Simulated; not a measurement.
# A GaN/AlN heterostructure: alignment and tunnelling, part 6 of 6

Is the second crystal in GaN/AlN a barrier for electrons, for holes, or both? The lead is GaN zinc blende(001) and the layer set into it AlN zinc blende(001), on a common net of side 3.164 Å (-1.7 % and +1.7 % against typed lattice constants near PBE's). Layer spacings come from each crystal relaxed along the normal on that net, and the joins take bond lengths estimated from both crystals. The first steps treat the bulk crystals alone. r2SCAN has lattice constants of its own, so the true strain differs. A measured valence offset exists (0.60 eV, GaN higher) and is compared at the end.

r2SCAN DFT, plane waves, PAW files (the session's first sound run).

So far. Step 15 (T(E) with relaxed joins, stack GaN 16 / AlN 12, barrier …): At the listed wavevectors the lead's channels close after +0.04 eV and open again at +2.28 eV (grid energies). At +2.48 eV, 0.2 eV over the upper of these grid energies, the mean transmission is 0.0022, and at -0.16 eV it is 0.028. In the worse lead the potential repeats within 0.3 meV, which the program lets pass. Step 16 (Band offsets on the relaxed joins): The valence offset is -0.68 eV.

## Step 18: The same cell, other settings

This step: r2SCAN DFT, plane waves, PAW files; ballistic transmission by layer matching, the first crystal as both leads; changed: scf.eigensolver.kind = "davidson", basis.precision = "f64", crystal.symmetry = {"detect": false}.

This run repeats an earlier one, its twin (the barrier run, GaN 16 / AlN 2), with three settings changed (crystal.symmetry.detect, scf.eigensolver.kind, basis.precision; files written aside). It is meant to test whether the numerical route changes the result or only the time and how the run responds. Where the input is shown as a difference, that is against the step before, not the twin.

input.yaml reads:

```yaml
crystal:
  lattice:
    - [3.164, 0.0, 0.0]
    - [0.0, 3.164, 0.0]
    - [1.582, 1.582, 20.2168765374]
  atoms:
    - { symbol: "N", position: [0.5, 0.0, 0.0] }
    - { symbol: Ga, position: [0.4720376984, 0.4720376984, 0.0559246032] }
    - { symbol: "N", position: [-0.0559246032, 0.4440753968, 0.1118492065] }
    - { symbol: Ga, position: [-0.0838869048, -0.0838869048, 0.1677738097] }
    - { symbol: "N", position: [0.3881507935, -0.1118492065, 0.2236984129] }
    - { symbol: Ga, position: [0.3601884919, 0.3601884919, 0.2796230161] }
    - { symbol: "N", position: [-0.1677738097, 0.3322261903, 0.3355476194] }
    - { symbol: Ga, position: [-0.1957361113, -0.1957361113, 0.3914722226] }
    - { symbol: "N", position: [0.2763015871, -0.2236984129, 0.4473968258] }
    - { symbol: Ga, position: [0.2483392855, 0.2483392855, 0.5033214291] }
    - { symbol: "N", position: [-0.2796230161, 0.2203769839, 0.5592460323] }
    - { symbol: Ga, position: [-0.3075853178, -0.3075853178, 0.6151706355] }
    - { symbol: "N", position: [0.1644523806, -0.3355476194, 0.6710952387] }
    - { symbol: Ga, position: [0.136490079, 0.136490079, 0.727019842] }
    - { symbol: "N", position: [-0.3914722226, 0.1085277774, 0.7829444452] }
    - { symbol: Ga, position: [-0.4194345242, -0.4194345242, 0.8388690484] }
    - { symbol: "N", position: [0.053212508, -0.446787492, 0.893574984] }
    - { symbol: Al, position: [0.0269190007, 0.0269190007, 0.9461619986] }
  symmetry: { detect: false }
kpoints:
  mp_grid: { grid: [8, 8, 1] }
scf:
  occupations: { method: fixed }
  max_iter: 120
  eigensolver: { kind: davidson }
hamiltonian:
  xc: r2scan
output:
  eigenvalues: true
  transmission:
    leads: [[7, 9]]
    kpoints: [[0.0, 0.0]]
    e_range: [-1.5, 4.2]
    de: 0.07
  write_potential: true
  write_density: true
  volumetric_format: npy
basis:
  precision: f64
```

Run with:

```console
> dft run input.yaml --threads 4 --pin off --max-ram 16384MiB --backend cpu --events-out ev --progress --plain --runs-dir out
```

Numbers of over 12 decimals in the logs are rounded to 6 here.

Output:

```text
[...]
davidson cushion auto → on  (no smearing: the cushion is to keep the highest requested band from converging to the state above it; pin scf.eigensolver.cushion to override)
Crystal: 18 atoms, lattice volume = 202.389 Å³
Basis set: ecut = 500 eV, 5105 PW (Γ), exchange–correlation on 96×96×600 points (64 copies of the dense FFT grid, shifted against one another)
Bands: 94, of which v1, the nominal top of the filled ones, is band 76 counted from 1 (75 counted from 0)
Symmetry: 1 space group operations
k-points: 34 of 64 (time reversal used)
[...]
SCF iter   1: F=—  HF=-34339.054067 eV  |F-HF|=—  |Δ(HF+E_count)|=         —  Δρ=1.18e-2  dr2=1.27e-1  dr2_τ=9.34e-1  ethr=1.77e-3  ⟨swp⟩=8.4  Hψ=14850  notcnv=0
[...]
SCF iter   4: F=—  HF=-34339.382781 eV  |F-HF|=—  |Δ(HF+E_count)|=   2.42e-4  Δρ=5.57e-4  dr2=3.64e-4  dr2_τ=7.40e-5  ethr=1.59e-7  ⟨swp⟩=4.3  Hψ=19372  notcnv=0
eigensolver tolerance schedule calibrated: the retry pair's looser diagonalisation under-reported the residual by θ = 0.34 (0.20/decade); ethr = c·dr2/N_el runs at the constant in force after the calibration composes with the one it found (an armed cap, an earlier calibration), c = 2.4e-2
SCF iter   5: F=—  HF=-34339.382765 eV  |F-HF|=—  |Δ(HF+E_count)|=   1.56e-5  Δρ=1.62e-4  dr2=2.91e-5  dr2_τ=2.55e-6  ethr=5.83e-8  ⟨swp⟩=4.0  Hψ=11721  notcnv=0
[...]
SCF iter   9: F=-34339.382779 eV  HF=-34339.382779 eV  |F-HF|=6.05e-9  |Δ(HF+E_count)|=   6.78e-8  Δρ=3.22e-6  dr2=1.38e-8  dr2_τ=2.51e-10  ethr=4.61e-11  ⟨swp⟩=4.0  Hψ=9873  notcnv=0
SCF 1 converged in 9 iterations: F = -34339.382779 eV  dr2 = 1.38e-8
[...]
transmission: 4 of 29 steps passed
transmission: 12 of 29 steps passed
[...]
transmission: 29 of 29 steps passed
SCF converged after 9 iterations
Free energy (F): -34339.382779 eV
[...]
Internal energy: -34339.382779 eV  (E = F + TS)
E sigma→0 (E₀):  -34339.382779 eV
Fermi energy:    9.284050 eV
[...]
--- Band table (eV; the first three rows and the last of 34) ---
  k-point 0: bands = [... 72 lower, 8.9597, 9.2081, 9.2823, 9.2841, 11.6508, 12.7943, 13.0066, 13.1339, ... 14 higher]
  k-point 1: bands = [... 72 lower, 8.9487, 8.9734, 9.0463, 9.2396, 12.5085, 13.1685, 13.4006, 13.7064, ... 14 higher]
  k-point 2: bands = [... 72 lower, 8.6904, 8.7112, 8.8888, 9.0883, 13.8077, 13.9131, 14.1047, 14.7025, ... 14 higher]
  k-point 33: bands = [... 72 lower, 6.4030, 6.4044, 6.5008, 6.5126, 12.9666, 13.1852, 13.3624, 13.9615, ... 14 higher]
--- Transmission ---
  basis      : 101 plane waves across, 29 finite elements along
  points     : 1, as listed
[...]
channels       : 0.000000e0 a spin
[...]
slowest decay  : 0.1605 /Å at (0.0000, 0.0000)
  junction   : crystal 0 to crystal 0, 10.12 to 28.08 Å
    transmission   : 0.000000e0 a spin
[...]
```

Wall time 74 s (4 threads of Arm Neoverse V2, shared host); peak memory 1.4 GiB.

This step gave:

```yaml
free_energy: -34339.3828 eV
fermi_energy: 9.284 eV
gap_on_the_k_mesh: 2.367 eV
potential_step_in_the_lower_lead: 1.4 meV
```

One spin. The transmission, mean over the listed wavevectors by energy, zero at the highest filled level on the SCF mesh:

```
energy (eV)  transmission, mean over the listed wavevectors
      -1.50                                            2.17
      -1.29                                            2.12
      -1.08                                            2.05
      -0.94                                            2.00
      -0.73                                            1.89
      -0.52                                            1.75
      -0.31                                            1.52
      -0.10                                            1.05
      -0.03                                           0.694
       0.04                                          0.0828
       0.25                                               0
       0.46                                               0
       0.67                                               0
       0.88                                               0
       1.02                                               0
       1.23                                               0
       1.44                                               0
       1.65                                               0
       1.79                                               0
       2.00                                               0
       2.21                                               0
       2.42                                           0.592
       2.63                                           0.744
       2.77                                           0.788
       2.98                                           0.827
       3.19                                           0.849
       3.40                                           0.857
       3.61                                           0.834
       3.75                                           0.351
       3.96                                            1.45
       4.17                                            1.74
```

The mean transmission between -1.50 and +4.17 eV is 0.781 against 0.781 in the twin: no change within 1 %, at 2.1 times the CPU time.

## Step 19: Outcome

| Quantity | Value |
| --- | --- |
| valence-band offset (barrier less lead) | -0.913 eV |
| conduction-band offset (barrier less lead) | 0.563 eV |
| valence-band offset, relaxed joins | -0.682 eV |
| conduction-band offset, relaxed joins | 0.794 eV |

In words: On joins as laid the valence offset is -0.91 eV and the conduction offset +0.56 eV. The second crystal's gap straddles the lead's (type I), so it is a barrier for electrons and for holes. Relaxing the joins moves the cell's gap from 2.54 to 2.54 eV. The offsets join the lowest edges, whatever their valley, so carriers of one wavevector can meet a higher barrier. On relaxed joins the offsets are -0.68 and +0.79 eV, of the same type. Experiment puts the valence edge of GaN 0.60 ± 0.24 eV above that of AlN (photoemission on the polar wurtzite face, quoted from earlier work; Band offsets of non-polar A-plane GaN/AlN and AlN/GaN heterostructures measured by X-ray photoemission spectroscopy, 2014). This run gives +0.68 eV, within 0.1 eV of it. Strain and layer thickness needn't match the sample's. r2SCAN still narrows gaps, if less than LDA and GGA do, and that error enters the offsets. The transmission is the mean over the listed wavevectors alone, without spin-orbit coupling.

[Logs are printed without paths, hosts, clocks, repeated set-up lines and the standing remarks that a program may print on its own settings, such as how far it seeks lower states.]

[Hosts, paths, dates, database ids (printed as entryN), source tags and the programs' standing remarks are cut or masked in the printed files.]
